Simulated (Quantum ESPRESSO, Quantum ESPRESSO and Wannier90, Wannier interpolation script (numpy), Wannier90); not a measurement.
## honeycomb sheet of HgS: intrinsic spin Hall effect

How well does honeycomb sheet of HgS turn a charge current into a spin current?

Method: PBE, plane waves, spinors with spin–orbit coupling; Wannier interpolation, in Quantum ESPRESSO and Wannier90.

### Step 1. Set-up

The cell holds 2 atoms: 1 Hg and 1 S. Its edges and angles: a = 3.971 Å, b = 3.971 Å, c = 13.600 Å, α = 90.0°, β = 90.0°, γ = 120.0°. own sheet built from covalent radii, 13 A of vacuum; start for a relaxation. Vacuum lies along c.

 

### Step 2. Coarse relaxation

The built sheet is only a guess, so atoms and in-plane cell are relaxed first, cheaply: no spin–orbit coupling and a coarse mesh. The height of the cell is held.

relax.in reads:

```
&control
  calculation = 'vc-relax', prefix = 'w', outdir = './tmp', pseudo_dir = './pseudo', forc_conv_thr = 2e-03, etot_conv_thr = 1e-5, nstep = 45
/
&system
  ibrav = 0, nat = 2, ntyp = 2
  ecutwfc = 59
  occupations = 'smearing', smearing = 'fd', degauss = 0.003675
/
&electrons
  conv_thr = 1e-09, mixing_beta = 0.4, electron_maxstep = 100
/
&ions
/
&cell
  cell_dofree = '2Dxy', press_conv_thr = 2.0
/
CELL_PARAMETERS angstrom
 3.9712340000 0.0000000000 0.0000000000
 -1.9856170000 3.4391900000 0.0000000000
 0.0000000000 0.0000000000 13.6000000000
ATOMIC_SPECIES
 Hg 1.0 Hg.upf
 S 1.0 S.upf
ATOMIC_POSITIONS crystal
 Hg 0.3333333300 0.6666666700 0.5220588200
 S 0.6666666700 0.3333333300 0.4779411800
K_POINTS automatic
 5 5 1 0 0 0
```

The run is started by

```sh
> OMP_NUM_THREADS=1 mpirun -n 4 pw.x -nk 4 -in relax.in > relax.out
```

The log of the run:

```text
[excerpt: banner, timings and solver notes left out]
Program PWSCF v.7.5 starts
     bravais-lattice index     =            0
     lattice parameter (alat)  =       7.5045  a.u.
     unit-cell volume          =    1253.4793 (a.u.)^3
     number of atoms/cell      =            2
     number of atomic types    =            2
     number of electrons       =        26.00
     number of Kohn-Sham states=           17
[...]
Called by electrons:
     Called by c_bands:
     Called by *egterg:
     Called by h_psi:
                                        0.00s GPU  (     999 calls)
     General routines
     Parallel routines
=------------------------------------------------------------------------------=
   JOB DONE.
=------------------------------------------------------------------------------=
=------------------------------------------------------------------------------=
   JOB DONE.
=------------------------------------------------------------------------------=
[key lines of the parts left out:]
!    total energy              =    -355.31154816 Ry
the Fermi energy is    -2.1442 ev
convergence has been achieved in  12 iterations
```

The job ended after 70 s (4 MPI ranks of Arm Neoverse V2, shared host; 4.6 min of CPU time).

Over 13 geometries the lattice constant goes from 3.971 to 4.236 Å and the thickness between the outer atoms from 0.60 to 0.28 Å; the total force ends at 0.0035 eV/Å.

### Step 3. Relaxation

A finer mesh and a tighter force limit finish the relaxation; a new start also renews the basis for the changed cell.

relax.in reads:

```
&control
  calculation = 'vc-relax', prefix = 'w', outdir = './tmp', pseudo_dir = './pseudo', forc_conv_thr = 4e-04, etot_conv_thr = 1e-5, nstep = 45
/
&system
  ibrav = 0, nat = 2, ntyp = 2
  ecutwfc = 59
  occupations = 'smearing', smearing = 'fd', degauss = 0.003675
/
&electrons
  conv_thr = 1e-09, mixing_beta = 0.4, electron_maxstep = 100
/
&ions
/
&cell
  cell_dofree = '2Dxy', press_conv_thr = 0.5
/
CELL_PARAMETERS angstrom
 4.2357657651 0.0000000000 0.0000000000
 -2.1178828826 3.6682807571 0.0000000000
 0.0000000000 0.0000000000 13.6000000000
ATOMIC_SPECIES
 Hg 1.0 Hg.upf
 S 1.0 S.upf
ATOMIC_POSITIONS crystal
 Hg 0.3333333333 0.6666666667 0.5103338368
 S 0.6666666667 0.3333333333 0.4896661632
K_POINTS automatic
 6 6 1 0 0 0
```

The log of the run:

```text
[excerpt: banner, timings and solver notes left out]
[banner, memory and clock lines left out]
     bravais-lattice index     =            0
     lattice parameter (alat)  =       8.0044  a.u.
     unit-cell volume          =    1426.0344 (a.u.)^3
     number of atoms/cell      =            2
     number of atomic types    =            2
     number of electrons       =        26.00
     number of Kohn-Sham states=           17
[...]
total   stress  (Ry/bohr**3)                   (kbar)     P=       -0.14
   0.00000051   0.00000000   0.00000000            0.08        0.00        0.00
   0.00000000   0.00000051   0.00000000            0.00        0.08        0.00
   0.00000000   0.00000000  -0.00000380            0.00        0.00       -0.56
     XML data file, charge density, pseudopotentials, collected wavefunctions
                                        0.00s GPU  (    1155 calls)
                                        0.00s GPU  (    1155 calls)
[key lines of the parts left out:]
!    total energy              =    -355.31315570 Ry
the Fermi energy is    -2.3771 ev
convergence has been achieved in  12 iterations
```

The job ended after 88 s (4 MPI ranks).

Over 17 geometries the lattice constant goes from 4.236 to 4.272 Å and the thickness between the outer atoms from 0.28 to 0.11 Å; the total force ends at 0.002 eV/Å.

### Step 4. Self-consistent run

Without spin–orbit coupling the spin Hall conductivity of a non-magnetic crystal vanishes, so the run uses two-component states. It also sets the energy scale for the windows of the Wannier step.

scf.in reads:

```
&control
  calculation = 'scf', prefix = 'w', outdir = './tmp', pseudo_dir = './pseudo'
/
&system
  ibrav = 0, nat = 2, ntyp = 2
  ecutwfc = 56
  occupations = 'smearing', smearing = 'fd', degauss = 0.003675
  nbnd = 31
  noncolin = .true., lspinorb = .true.
/
&electrons
  conv_thr = 1e-09, mixing_beta = 0.4, mixing_mode = 'plain', electron_maxstep = 100
/
CELL_PARAMETERS angstrom
 4.27205182 0.00000000 0.00000000
 -2.13602591 3.69970540 0.00000000
 0.00000000 0.00000000 13.60000000
ATOMIC_SPECIES
 Hg 1.0 Hg.upf
 S 1.0 S.upf
ATOMIC_POSITIONS crystal
 Hg 0.33333333 0.66666667 0.50388668
 S 0.66666667 0.33333333 0.49611332
K_POINTS automatic
 6 6 1 0 0 0
```

The run is started by

```sh
> OMP_NUM_THREADS=1 mpirun -n 4 pw.x -nk 4 -in scf.in > scf.out
```

The log of the run:

```text
[excerpt: banner, timings and solver notes left out]
[banner, memory and clock lines left out]
     bravais-lattice index     =            0
     lattice parameter (alat)  =       8.0730  a.u.
     unit-cell volume          =    1450.5716 (a.u.)^3
     number of atoms/cell      =            2
     number of atomic types    =            2
     number of electrons       =        26.00
     number of Kohn-Sham states=           31
     kinetic-energy cutoff     =      56.0000  Ry
     charge density cutoff     =     224.0000  Ry
     scf convergence threshold =      1.0E-09
     mixing beta               =       0.4000
     number of iterations used =            8  plain     mixing
     Exchange-correlation= PBE
                           (   1   4   3   4   0   0   0)
     Non magnetic calculation with spin-orbit
     celldm(1)=   8.073008  celldm(2)=   0.000000  celldm(3)=   0.000000
     celldm(4)=   0.000000  celldm(5)=   0.000000  celldm(6)=   0.000000
     crystal axes: (cart. coord. in units of alat)
               a(1) = (   1.000000   0.000000   0.000000 )
               a(2) = (  -0.500000   0.866025   0.000000 )
               a(3) = (   0.000000   0.000000   3.183482 )
     reciprocal axes: (cart. coord. in units 2 pi/alat)
               b(1) = (  1.000000  0.577350 -0.000000 )
               b(2) = (  0.000000  1.154701  0.000000 )
               b(3) = (  0.000000 -0.000000  0.314121 )
     PseudoPot. # 1 for Hg read from file:
     ./pseudo/Hg.upf
     Pseudo is Norm-conserving + core correction, Zval = 20.0
     Generated using ONCVPSP code by D. R. Hamann
     PseudoPot. # 2 for S  read from file:
     ./pseudo/S.upf
     Pseudo is Norm-conserving + core correction, Zval =  6.0
     Generated using ONCVPSP code by D. R. Hamann
     atomic species   valence    mass     pseudopotential
     Hg               20.00     1.00000     Hg( 1.00)
     S                 6.00     1.00000     S ( 1.00)
      6 Sym. Ops. (no inversion) found
   Cartesian axes
     site n.     atom                  positions (alat units)
         1        Hg     tau(   1) = (  -0.0000000   0.5773503   1.6041142  )
         2        S      tau(   2) = (   0.5000000   0.2886751   1.5793678  )
     number of k points=     7  Fermi-Dirac smearing, width (Ry)=  0.0037
                       cart. coord. in units 2pi/alat
        k(    1) = (   0.0000000   0.0000000   0.0000000), wk =   0.0277778
        k(    2) = (   0.0000000   0.1924501   0.0000000), wk =   0.1666667
[... cut ...]
  -116.4450-116.4450 -78.4345 -78.4345 -60.1791 -60.1791 -60.1475 -60.1475
   -14.9460 -14.9460 -10.2556 -10.2556  -9.3551  -9.3551  -8.9536  -8.9536
    -7.7996  -7.7996  -7.4742  -7.4742  -4.1868  -4.1868  -2.4772  -2.4772
    -2.4379  -2.4379  -2.3572  -2.3572   2.3542   2.3542   2.6418
          k = 0.0000 0.1925 0.0000 ( 10289 PWs)   bands (ev):
  -116.4450-116.4450 -78.4345 -78.4345 -60.1792 -60.1792 -60.1476 -60.1476
   -14.8373 -14.8372 -10.1791 -10.1765  -9.4502  -9.3704  -8.8641  -8.8068
    -7.8476  -7.8450  -7.5006  -7.4689  -4.3630  -4.3516  -3.9039  -3.8766
    -2.9080  -2.8997  -0.7907  -0.7887   2.3353   2.3709   2.8543
          k = 0.0000 0.3849 0.0000 ( 10244 PWs)   bands (ev):
  -116.4449-116.4449 -78.4345 -78.4345 -60.1794 -60.1794 -60.1476 -60.1476
   -14.6099 -14.6098  -9.9572  -9.9332  -9.5491  -9.4486  -8.5707  -8.5143
    -7.9268  -7.9215  -7.5427  -7.5074  -6.0404  -6.0374  -3.7978  -3.7841
    -3.3508  -3.3460   0.1256   0.1374   2.0625   2.0948   3.4623
          k = 0.0000-0.5774 0.0000 ( 10254 PWs)   bands (ev):
  -116.4449-116.4449 -78.4345 -78.4345 -60.1795 -60.1795 -60.1476 -60.1476
   -14.4911 -14.4911  -9.7230  -9.7230  -9.5775  -9.5775  -8.2520  -8.2520
    -7.9848  -7.9848  -7.6306  -7.6306  -6.8094  -6.8094  -4.1999  -4.1999
    -3.0421  -3.0421   0.3206   0.3206   1.8305   1.8305   4.3328
          k = 0.1667 0.2887 0.0000 ( 10293 PWs)   bands (ev):
  -116.4450-116.4450 -78.4345 -78.4345 -60.1794 -60.1794 -60.1476 -60.1476
   -14.6688 -14.6671 -10.0763  -9.9798  -9.5250  -9.4061  -8.6980  -8.5721
    -7.9151  -7.9003  -7.5193  -7.4837  -5.5633  -5.5247  -3.9961  -3.6595
    -3.4970  -3.4749   0.1988   0.3485   2.1692   2.2423   3.1779
          k = 0.1667 0.4811 0.0000 ( 10265 PWs)   bands (ev):
  -116.4449-116.4449 -78.4345 -78.4345 -60.1796 -60.1795 -60.1477 -60.1476
   -14.4938 -14.4884  -9.8808  -9.7575  -9.6292  -9.3193  -8.4328  -8.2709
    -8.0159  -7.9382  -7.5632  -7.4535  -6.6313  -6.5815  -4.8485  -4.5535
    -3.0680  -3.0200   0.8933   0.9975   1.9156   1.9892   3.9824
          k = 0.3333 0.5774 0.0000 ( 10278 PWs)   bands (ev):
  -116.4450-116.4450 -78.4345 -78.4345 -60.1797 -60.1795 -60.1477 -60.1477
   -14.4352 -14.4259  -9.8360  -9.7359  -9.6959  -9.0687  -8.3233  -8.2582
    -8.1607  -7.9465  -7.5429  -7.1347  -6.7792  -6.7533  -5.5799  -5.3096
    -2.9178  -2.8407   1.4501   1.5011   2.0137   2.0850   4.8728
     the Fermi energy is    -2.3822 ev
!    total energy              =    -355.79593862 Ry
     estimated scf accuracy    <          1.7E-10 Ry
     smearing contrib. (-TS)   =      -0.00032916 Ry
     internal energy E=F+TS    =    -355.79560946 Ry
     The total energy is F=E-TS. E is the sum of the following terms:
     one-electron contribution =    -675.56359316 Ry
     hartree contribution      =     332.62119246 Ry
     xc contribution           =     -61.61926491 Ry
     ewald contribution        =      48.76605615 Ry
     convergence has been achieved in  10 iterations
     XML data file, charge density, pseudopotentials, collected wavefunctions
                                        0.00s GPU  (      96 calls)
                                        0.00s GPU  (      96 calls)
```

Run time: 23 s. Hardware: 4 MPI ranks; 90 s of CPU time.

Read from the output:

```
Fermi energy : -2.382 eV
```

The run, held to time reversal, converged; its Fermi energy lies at -2.38 eV on this program's zero.

### Step 5. Reference path

A path that lies mostly off the mesh serves as the test of the interpolation.

bands.in reads:

```
&control
  calculation = 'bands', prefix = 'w', outdir = './tmp', pseudo_dir = './pseudo', verbosity = 'low'
/
&system
  ibrav = 0, nat = 2, ntyp = 2
  ecutwfc = 56
  occupations = 'smearing', smearing = 'fd', degauss = 0.003675
  nbnd = 31
  noncolin = .true., lspinorb = .true.
/
&electrons
  conv_thr = 1e-09, mixing_beta = 0.4, mixing_mode = 'plain', electron_maxstep = 100, diago_full_acc = .true.
/
CELL_PARAMETERS angstrom
 4.27205182 0.00000000 0.00000000
 -2.13602591 3.69970540 0.00000000
 0.00000000 0.00000000 13.60000000
ATOMIC_SPECIES
 Hg 1.0 Hg.upf
 S 1.0 S.upf
ATOMIC_POSITIONS crystal
 Hg 0.33333333 0.66666667 0.50388668
 S 0.66666667 0.33333333 0.49611332
K_POINTS crystal_b
4
 0.00000000 0.00000000 0.00000000 10
 0.50000000 0.00000000 0.00000000 10
 0.33333333 0.33333333 0.00000000 10
 0.00000000 0.00000000 0.00000000 10
```

The run is started by

```sh
> OMP_NUM_THREADS=1 mpirun -n 4 pw.x -nk 4 -in bands.in > bands.out
```

The log of the run:

```text
[excerpt: banner, timings and solver notes left out]
[banner, memory and clock lines left out]
     bravais-lattice index     =            0
     lattice parameter (alat)  =       8.0730  a.u.
     unit-cell volume          =    1450.5716 (a.u.)^3
     number of atoms/cell      =            2
     number of atomic types    =            2
     number of electrons       =        26.00
     number of Kohn-Sham states=           31
     kinetic-energy cutoff     =      56.0000  Ry
     charge density cutoff     =     224.0000  Ry
     Exchange-correlation= PBE
[...]
-7.8062  -7.8059  -7.4825  -7.4689  -4.1620  -4.1521  -3.0971  -3.0440
    -2.5326  -2.4304  -1.8416  -1.7843   2.3552   2.3660   2.6651
          k = 0.0000 0.0000 0.0000 ( 10285 PWs)   bands (ev):
  -116.4452-116.4452 -78.4347 -78.4347 -60.1793 -60.1793 -60.1477 -60.1477
   -14.9460 -14.9460 -10.2557 -10.2557  -9.3552  -9.3552  -8.9537  -8.9537
    -7.7997  -7.7997  -7.4743  -7.4743  -4.1868  -4.1868  -2.4772  -2.4772
    -2.4379  -2.4379  -2.3572  -2.3572   2.3542   2.3542   2.6417
     XML data file, pseudopotentials, collected wavefunctions
                                        0.00s GPU  (     614 calls)
                                        0.00s GPU  (     614 calls)
```

Wall time 74 s (4 MPI ranks).

### Step 6. Non-self-consistent run

This interface needs every point of a uniform mesh, without symmetry, and many empty states for the outer window.

nscf.in reads:

```
&control
  calculation = 'nscf', prefix = 'w', outdir = './tmp', pseudo_dir = './pseudo', verbosity = 'low'
/
&system
  ibrav = 0, nat = 2, ntyp = 2
  ecutwfc = 56
  occupations = 'smearing', smearing = 'fd', degauss = 0.003675
  nbnd = 76
  noncolin = .true., lspinorb = .true.
  nosym = .true., noinv = .true.
/
&electrons
  conv_thr = 1e-09, mixing_beta = 0.4, mixing_mode = 'plain', electron_maxstep = 100, diago_full_acc = .true.
/
CELL_PARAMETERS angstrom
 4.27205182 0.00000000 0.00000000
 -2.13602591 3.69970540 0.00000000
 0.00000000 0.00000000 13.60000000
ATOMIC_SPECIES
 Hg 1.0 Hg.upf
 S 1.0 S.upf
ATOMIC_POSITIONS crystal
 Hg 0.33333333 0.66666667 0.50388668
 S 0.66666667 0.33333333 0.49611332
K_POINTS crystal
16
 0.0000000000 0.0000000000 0.0000000000 0.06250000
 0.0000000000 0.2500000000 0.0000000000 0.06250000
 0.0000000000 0.5000000000 0.0000000000 0.06250000
 ... (the rest of the uniform mesh)
```

The run is started by

```sh
> OMP_NUM_THREADS=1 mpirun -n 4 pw.x -nk 4 -in nscf.in > nscf.out
```

The log of the run:

```text
[excerpt: banner, timings and solver notes left out]
[banner, memory and clock lines left out]
     bravais-lattice index     =            0
     lattice parameter (alat)  =       8.0730  a.u.
     unit-cell volume          =    1450.5716 (a.u.)^3
     number of atoms/cell      =            2
     number of atomic types    =            2
     number of electrons       =        26.00
     number of Kohn-Sham states=           76
     kinetic-energy cutoff     =      56.0000  Ry
     charge density cutoff     =     224.0000  Ry
[...]
6.4352   6.6037   7.3567   7.4318   7.7623   7.7742   7.9713   8.0139
     8.5580   8.5747   8.7249   8.7368   8.9782   9.0092   9.2314   9.2372
     9.7699   9.9929  10.0423  10.2058  10.7972  10.8434  11.1181  11.1312
    11.6909  11.8404  12.0410  12.0539  12.3710  12.3820  12.8874  12.9195
    13.6410  13.9143  14.5543  14.6428
     the Fermi energy is    -2.3822 ev
     (compare with:    -2.3822 eV, computed in scf)
     XML data file, pseudopotentials, collected wavefunctions
                                        0.00s GPU  (     290 calls)
                                        0.00s GPU  (     290 calls)
```

Wall time 2.3 min (4 MPI ranks); 9.1 min of CPU time.

### Step 7. The interface to Wannier90

Overlaps between neighbouring points give spreads and the position operator; the spin matrices serve the spin current.

pw2wan.in reads:

```
&inputpp
  outdir = './tmp', prefix = 'w', seedname = 'w'
  write_mmn = .true., write_amn = .true., write_spn = .true., spn_formatted = .true.
/
```

The run is started by

```sh
> OMP_NUM_THREADS=1 mpirun -n 4 pw2wannier90.x -in pw2wan.in > pw2wannier90.out
```

The log of the run:

```text
[excerpt: banner, timings and solver notes left out]
[banner, memory and clock lines left out]
     Reading nscf_save data
     ./tmp/w.save/
     IMPORTANT: XC functional enforced from input :
     Exchange-correlation= PBE
                           (   1   4   3   4   0   0   0)
     Any further DFT definition will be discarded
     Please, verify this is what you really want
     Reading collected, re-writing distributed wavefunctions
      Spin CASE ( non-collinear )
  Wannier mode is: standalone
  -----------------
  *** Reading nnkp
  -----------------
[...]
-0.000005    0.577353    1.604125  2  1  1    1.000000
[... cut ...]
  *** Compute  A projections
  Number of local k points =       16
  AMN calculated
  ---------------
  *** Compute  M
  ---------------
  Number of local k points =       16
  MMN calculated
  ------------------
  *** Compute  Spin
  ------------------
  Number of local k points =       16
  SPIN calculated
  *** Orbital terms are not computed
  *** SHC terms are not computed
  ----------------
  *** Write bands
  ----------------
  *** Plot info is not printed
  *** Parity info is not printed
  ------------
  *** Stop pp
  ------------
     Internal routines:
     Internal routines:
```

Wall time 17 s (4 MPI ranks).

[end of part 1 of 3]

[Logs and program files are shortened in this print: banners, set-up blocks, solver, clock and traceback lines can be left out without a mark of their own.]

[Logs are printed without paths, hosts, clocks, repeated set-up lines and the standing remarks that a program may print on its own settings, such as how far it seeks lower states.]

[Hosts, paths, dates, database ids (printed as entryN), source tags and the programs' standing remarks are cut or masked in the printed files.]

[Where a cell is said to come from a database of computed structures, the database is the Materials Project.]

[Lattice constants of own cells that a recipe calls measured were typed without a cited source.]
